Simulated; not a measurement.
# Quasiparticle gap of WSi2N4/WSi2N4 (MoSi2N4 type multilayer), part 3 of 3

How far does one-shot GW move the PBEsol gap of WSi2N4/WSi2N4 (MoSi2N4 type multilayer)?

PBEsol, then G0W0 on it, plane waves, PAW. Known limits of the many-body steps: finite bands, screening cutoff and k mesh; no spin-orbit coupling in G0W0; screening cutoff under 40 eV in some runs.

So far. Step 3 (The PBEsol band structure): Over mesh and path the gap is 1.985 eV, from k = Γ to k = (0.333, 0.333, 0.000). The least direct gap found is 2.432 eV, at k = (0.333, 0.333, 0.000). The program's warnings for this run: xc potential rough in thin density. Step 4 (The quasiparticle correction): Over 9 of 12 irreducible mesh points the G0W0 gap is 2.793 eV, from k = Γ to k = (0.333, 0.333, 0.000). The PBEsol gap of this run on the mesh is 1.985 eV.

**5. Spin-orbit coupling**

This run has two-component orbitals with spin-orbit coupling.

This step: DFT, PBEsol with spin-orbit coupling, plane waves, PAW; PAW set soft_1.

input.yaml reads:

```yaml
crystal:
  lattice:
    - [2.8846045649, 0.0, 0.0]
    - [-1.4423022824, 2.4981408331, 0.0]
    - [0.0, 0.0, 56.3]
  atoms:
    - { symbol: W, position: [0.0, 0.0, 0.4146909965] }
    - { symbol: "N", position: [0.3333333333, 0.6666666667, 0.4367318954] }
    - { symbol: "N", position: [0.3333333333, 0.6666666667, 0.3926288742] }
    - { symbol: Si, position: [0.3333333333, 0.6666666667, 0.4675196504] }
    - { symbol: Si, position: [0.3333333333, 0.6666666667, 0.3618092431] }
    - { symbol: "N", position: [0.6666666667, 0.3333333333, 0.4763229535] }
    - { symbol: "N", position: [0.6666666667, 0.3333333333, 0.3528021674] }
    - { symbol: W, position: [0.0, 0.0, 0.5853090035] }
    - { symbol: "N", position: [0.6666666667, 0.3333333333, 0.6073711258] }
    - { symbol: "N", position: [0.6666666667, 0.3333333333, 0.5632681046] }
    - { symbol: Si, position: [0.6666666667, 0.3333333333, 0.6381907569] }
    - { symbol: Si, position: [0.6666666667, 0.3333333333, 0.5324803496] }
    - { symbol: "N", position: [0.3333333333, 0.6666666667, 0.6471978326] }
    - { symbol: "N", position: [0.3333333333, 0.6666666667, 0.5236770465] }
  periodic: [true, true, false]
kpoints:
  mp_grid: { grid: [9, 9, 1] }
  band_path:
    path: [[0.0, 0.0, 0.0], [0.5, 0.0, 0.0], [0.3333333333, 0.3333333333, 0.0]]
    npoints: 1
hamiltonian:
  xc: pbesol
  pseudopotentials: { kind: paw_fr, paw: { folder: soft_1 }, xc_functional: pbe }
scf:
  occupations: { method: fixed }
  n_extra_bands: 16
magnetization:
  noncollinear: true
  spin_orbit: true
output:
  eigenvalues: true
  forces: true
  stress: true
  write_density: true
  write_potential: true
  elf: true
  volumetric_format: npy
```

Command:

```
$ dft run input.yaml --threads 2 --pin off --max-ram 92160MiB --backend cuda --events-out ev --progress --plain --runs-dir out --devices 1 --max-vram 13GiB
```

Numbers of over 12 decimals in the logs are rounded to 6 here.

The program printed:

```text
[...]
GPUs: using 1 of 1 available (devices: 1).
[...]
non-collinear run that drives no moment, with spin-orbit: no starting moment large enough to seed its density (crystal.atoms[].spin), no starting occupations that ask for one, no magnetisation constraint and no magnetic field, so the semilocal B_xc is pinned to zero
[...]
GPU FFT provider: cuFFT
GPU libraries: cuBLAS 13.8.2, cuFFT 12.4.0, cuSOLVER 12.3.4
Crystal: 14 atoms, lattice volume = 405.706 Å³
Basis set: ecut = 420 eV, 7917 PW (Γ), exchange–correlation on 40×40×768 points (8 copies of the dense FFT grid, shifted against one another)
Bands: 100, of which v1, the nominal top of the filled ones, is band 84 counted from 1 (83 counted from 0)
Symmetry: 12 space group operations + 12 with time reversal
[...]
k-points: 12 of 81
Projection manifold: j_resolved (fully-relativistic pseudo-atomic orbitals)
[...]
GPU buffer pool allocated for 153600 grid points (all kernels)
[...]
SCF iter   1: F=—  HF=-26106.418909 eV  |F-HF|=—  |Δ(HF+E_count)|=         —  Δρ=1.04e-1  dr2=4.76e1  dr2_m=0.00e0 (ungated)  ethr=3.10e-3  |M|=0.00e0 ∫|m|=0.00e0 μB  |m|>n=0.0e0 m-floor=0.0e0 τ_xc=0.0e0  β_m=0.30  ⟨swp⟩=8.1  Hψ=4391  notcnv=0  defer=142
[...]
spin=Noncollinear: Resta preconditioning applied to the charge; magnetization (m_x, m_y, m_z) channels mix plain (no charge-response kernel on spin).
[...]
Internal energy: -26092.396313 eV  (E = F + TS)
E sigma→0 (E₀):  -26092.396313 eV
Fermi energy:    -5.087253 eV
[...]
--- Forces (eV/Å), atoms counted from 1 ---
  atom   1  W     -0.00000000     0.00000000    -0.03927648
  atom   2  N      0.00000000    -0.00000000     0.00146923
  atom   3  N      0.00000000    -0.00000000    -0.01853047
  atom   4  Si     0.00000000    -0.00000000    -0.00632288
  atom   5  Si     0.00000000    -0.00000000    -0.08406903
  atom   6  N     -0.00000000     0.00000000     0.00401039
  atom   7  N     -0.00000000     0.00000000    -0.03787542
  atom   8  W      0.00000000    -0.00000000     0.03927648
  atom   9  N     -0.00000000     0.00000000     0.01853047
  atom  10  N      0.00000000     0.00000000    -0.00146923
  atom  11  Si     0.00000000     0.00000000     0.08406903
  atom  12  Si     0.00000000     0.00000000     0.00632288
  atom  13  N      0.00000000    -0.00000000     0.03787542
  atom  14  N      0.00000000    -0.00000000    -0.00401039
  max |Σ_I F_I| component: 4.16e-17 eV/Å
--- 2D stress c σ (N/m, compression-positive) ---
        7.212388      -0.000000       0.000000
       -0.000000       7.212388       0.000000
        0.000000       0.000000       0.000000
  P = ½ c Tr σ = 7.2124 N/m
--- Band table (eV; the first three rows and the last of 12) ---
  k-point 0: bands = [... 80 lower, -5.2068, -5.2068, -5.0873, -5.0873, -2.4034, -2.4034, -2.4019, -2.4019, ... 12 higher]
  k-point 1: bands = [... 80 lower, -5.4810, -5.4810, -5.4327, -5.4327, -2.5405, -2.5405, -2.4708, -2.4708, ... 12 higher]
  k-point 2: bands = [... 80 lower, -6.2860, -6.2860, -6.2651, -6.2651, -2.3966, -2.3966, -2.3220, -2.3220, ... 12 higher]
  k-point 11: bands = [... 80 lower, -5.7262, -5.7262, -5.3268, -5.3268, -3.1140, -3.1140, -3.1059, -3.1059, ... 12 higher]
  ° read free of the cell's end (the report's vacuum.weakly_bound_levels)
[key lines of the parts left out:]
SCF converged after 12 iterations
Magnetization: |M| = 0.0000 μB,  M = (+0.0000, +0.0000, +0.0000) μB
Free energy (F): -26092.396313 eV
```

The job ended after 13 s (1 × NVIDIA H100 80GB HBM3 (shared by 6 runs) with 2 threads of AMD EPYC 7R13 (Zen 3), shared host; peak memory 1.4 GiB; 18 s of CPU time).

Numbers from this step:

- gap: 1.973 eV
- valence top at: Γ
- conduction bottom at: K
- least direct gap: 2.213 eV
- cell height: 56.3 Å
- thickness between outer atoms: 16.57 Å
- ionisation potential (top face): 5.087 eV
- electron affinity (top face): 3.114 eV

Over mesh and listed points the gap is 1.973 eV, from k = Γ to k = (0.333, 0.333, 0.000). The least direct gap found is 2.213 eV, at k = (0.333, 0.333, 0.000). PBEsol+SOC against PBEsol: 1.973 − 1.985 = −0.012 eV, with the same mesh, set of files (read in its fully relativistic form for the spin-orbit run) and cutoff, and both edges at the same k points. The spin-orbit run sees mesh and listed points alone, so its gap is an upper bound: the coupling can move an edge off these points, and the change over the zone, its sign included where it is small, is not known. The program's warnings for this run: xc potential rough in thin density.

**6. The runs together**

Each gap is the least one over the points named; times are wall times on shared hosts, not benchmarks. A G0W0 time includes the run's own self-consistent start. Runs with listed points see these and the mesh alone, so an edge that moves elsewhere is missed. Rows marked * are further runs, not shown as steps, whose inputs differ from the G0W0 step on the same start in the columns given; solver thresholds can differ too.

| level | mesh | files, cutoff | bands summed, screening | points | gap (eV) | valence top | conduction bottom | least direct gap (eV) | time |
| --- | --- | --- | --- | --- | --- | --- | --- | --- | --- |
| PBEsol | 9×9×1 | soft_1 PAW, 420 eV | - | mesh and path | 1.985 | Γ | (0.333, 0.333, 0.000) | 2.432 | 9.9 s |
| PBEsol+SOC | 9×9×1 | soft_1 PAW, 420 eV | - | mesh and listed points | 1.973 | Γ | (0.333, 0.333, 0.000) | 2.213 | 13 s |
| G0W0@PBEsol* | 9×9×1 | soft_1 PAW, 420 eV | 240, 36 eV | 9 of 12 irreducible mesh points | 2.853 | Γ | (0.000, 0.444, 0.000) | 3.257 | 76 s |
| G0W0@PBEsol | 9×9×1 | soft_1 PAW, 420 eV | 524, 65 eV | 9 of 12 irreducible mesh points | 2.793 | Γ | (0.333, 0.333, 0.000) | 3.219 | 2.2 min |

**7. Results**

| Item | Value |
| --- | --- |
| PBEsol gap over mesh and path | 1.985 eV, from k = Γ to k = (0.333, 0.333, 0.000) |
| G0W0@PBEsol gap over 9 of 12 irreducible mesh points | 2.793 eV, from k = Γ to k = (0.333, 0.333, 0.000) |
| PBEsol+SOC gap over mesh and listed points | 1.973 eV |
| GW settings | 9×9×1 mesh, 482 empty bands, screening to 65 eV, PAW set soft_1 files |
| known limits | finite bands, screening cutoff and k mesh; no spin-orbit coupling in G0W0; screening cutoff under 40 eV in some runs |

What this shows: Over 9 of 12 irreducible mesh points the G0W0 gap is 2.793 eV, from k = Γ to k = (0.333, 0.333, 0.000). The PBEsol gap of this run on the mesh is 1.985 eV. The two states that bound the G0W0 gap lie that far apart at the start, so the correction of the gap is 2.793 − 1.985 = +0.808 eV. The valence state moves by −4.955 − (−5.087) = +0.132 eV and the conduction state by −2.162 − (−3.102) = +0.940 eV, on the run's own scale; how far single levels stand from their limit in bands is not shown. Both edges that PBEsol shows over mesh and path lie at k points where levels were corrected. Levels at other points were not corrected, so a lower G0W0 gap elsewhere in the zone is not ruled out. From 240 bands and 36 eV to 524 bands and 65 eV the gap moves by 2.793 − 2.853 = −0.060 eV; bands and screening cutoff rise together, so their parts are not told apart. The states that bound the gap change along the series, so no limit is drawn and it is not known. PBEsol+SOC against PBEsol: 1.973 − 1.985 = −0.012 eV, with the same mesh, set of files (read in its fully relativistic form for the spin-orbit run) and cutoff, and both edges at the same k points. The spin-orbit run sees mesh and listed points alone, so its gap is an upper bound: the coupling can move an edge off these points, and the change over the zone, its sign included where it is small, is not known. What spin-orbit coupling does to the G0W0 levels was not computed, so no sum with the G0W0 gap is formed. The G0W0 runs are scalar-relativistic. No pair of G0W0 runs that differ in the mesh alone is shown (9×9×1 is a supercell whose nearest images lie 26 Å apart), so the error from the mesh is not known here. G0W0 is shown with one set of atomic data (soft_1 PAW), so the error from the files is not known here. A screening cutoff under 40 eV is crude: G0W0@PBEsol with 240 bands at 36 eV.

[Paths, hosts, dates, memory and timing lines, banners, echoed tables and standing remarks are left out of the program output.]

[Logs are printed without paths, hosts, clocks, repeated set-up lines and the standing remarks that a program may print on its own settings, such as how far it seeks lower states.]

[Runs of the session that timed out or met a known fault of the program may be left out.]

[Cells called generated may have been cut or substituted from an entry of the Crystallography Open Database or the Materials Project.]

[Hosts, paths, dates, database ids (printed as entryN), source tags and the programs' standing remarks are cut or masked in the printed files.]
